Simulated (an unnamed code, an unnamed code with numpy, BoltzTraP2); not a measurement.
## NaTlCl2 (invented, CuAu-ordered zincblende type): Seebeck coefficient, 300 K against p-type doping, fitted and tested on a withheld row

System: NaTlCl2 (invented, CuAu-ordered zincblende type), 1 Na, 1 Tl and 2 Cl in the cell, space group P-4m2. Cell as run: a = 4.437, b = 4.437, c = 6.749 Å, angles 90.0, 90.0, 90.0°, 4 atoms. From the study “NaTlCl2 (invented, CuAu-ordered zincblende type): band edges, effective masses and transport”.

Method: DFT LDA, scalar-relativistic, plane waves, PAW (unnamed code). Settings shared by all rows: cutoff 420 eV. Semilocal functionals usually give gaps that are too small, and light masses that are too light along with them. Spin–orbit coupling is left out, which can shift and split bands of the heavier elements. The structure was built on a prototype and is not known to exist; its stability against other structures was not tested.

Boltzmann transport in rigid bands with a constant relaxation time, without phonon drag. Mean of the diagonal.

The table, with one value held back:

```csv
p-type doping (cm⁻³),"Seebeck coefficient, 300 K (μV/K)"
1.000e17,748.9
1.000e18,?
3.000e18,456.4
1.000e19,353.9
3.000e19,262.9
1.000e20,171.0
3.000e20,105.0
1.000e21,74.8
```

Choose a law, fit it, and give the withheld Seebeck coefficient, 300 K (p-type doping = 1.000e18 cm⁻³).

**Law.** For a non-degenerate semiconductor the Seebeck coefficient moves by (k/e) ln 10 = 198 μV/K for each decade of carriers, a straight line in log10 n. Only rows with |S| over 200 μV/K (a picked bound, near the onset of degeneracy) and past any maximum of |S| are used. In symbols, S = c0 + c1 log10 n, with Seebeck coefficient, 300 K in μV/K.

**Fit.** Least squares on 4 rows: the means are 18.4885 for log10 n and 455.525 for the value; the sums about the means are Sxx = 3.45453 and Sxy = -679.09. So c1 = Sxy/Sxx = -196.58 and c0 = 455.525 − c1 × 18.4885 = 4089.99.

```csv
p-type doping (cm⁻³),log10 n,computed,fit,computed − fit
1.000e17,17,748.9,748.13,0.77
3.000e18,18.477,456.4,457.78,-1.38
1.000e19,19,353.9,354.97,-1.07
3.000e19,19.477,262.9,261.20,1.70
```

The slope is -197 μV/K a decade, 99 % of the non-degenerate 198.

**Prediction.** At p-type doping = 1.000e18 cm⁻³, log10 n = 18, so the law predicts 551.55 μV/K. The computed value is 550.7 μV/K, 0.85 below the prediction (0.2 % of it). The row lies between fitted rows, so this is an interpolation. The miss is smaller than the rms residual of the fit, 1.28.

Measured cost of this study's runs, whether or not they are used above (unnamed code, LDA, NaTlCl2, 4 atoms, cutoff 420 eV), all on 2 threads of Arm Neoverse V1, shared host:

| run | k-mesh | dense mesh | runs | wall time |
| --- | --- | --- | --- | --- |
| SCF | 4×4×4 | – | 1 | 2.4 s |
| cell relaxation | 4×4×4 | – | 1 | 13 s |
| cell relaxation | 6×6×4 | – | 2 | 13 to 45 s each |
| SCF, dense-mesh levels and bands, from a saved state | 6×6×4 | 14×14×10 | 1 | 38 s |
| SCF and states at listed k-points, from a saved state | 6×6×4 | – | 3 | 6.4 to 40 s each |

[Launcher and loader lines and one remark on files are left out of these logs.]

[Logs are printed without paths, hosts, clocks, repeated set-up lines and the standing remarks that a program may print on its own settings, such as how far it seeks lower states.]

[Hosts, paths, dates, database ids (printed as entryN), source tags and the programs' standing remarks are cut or masked in the printed files.]
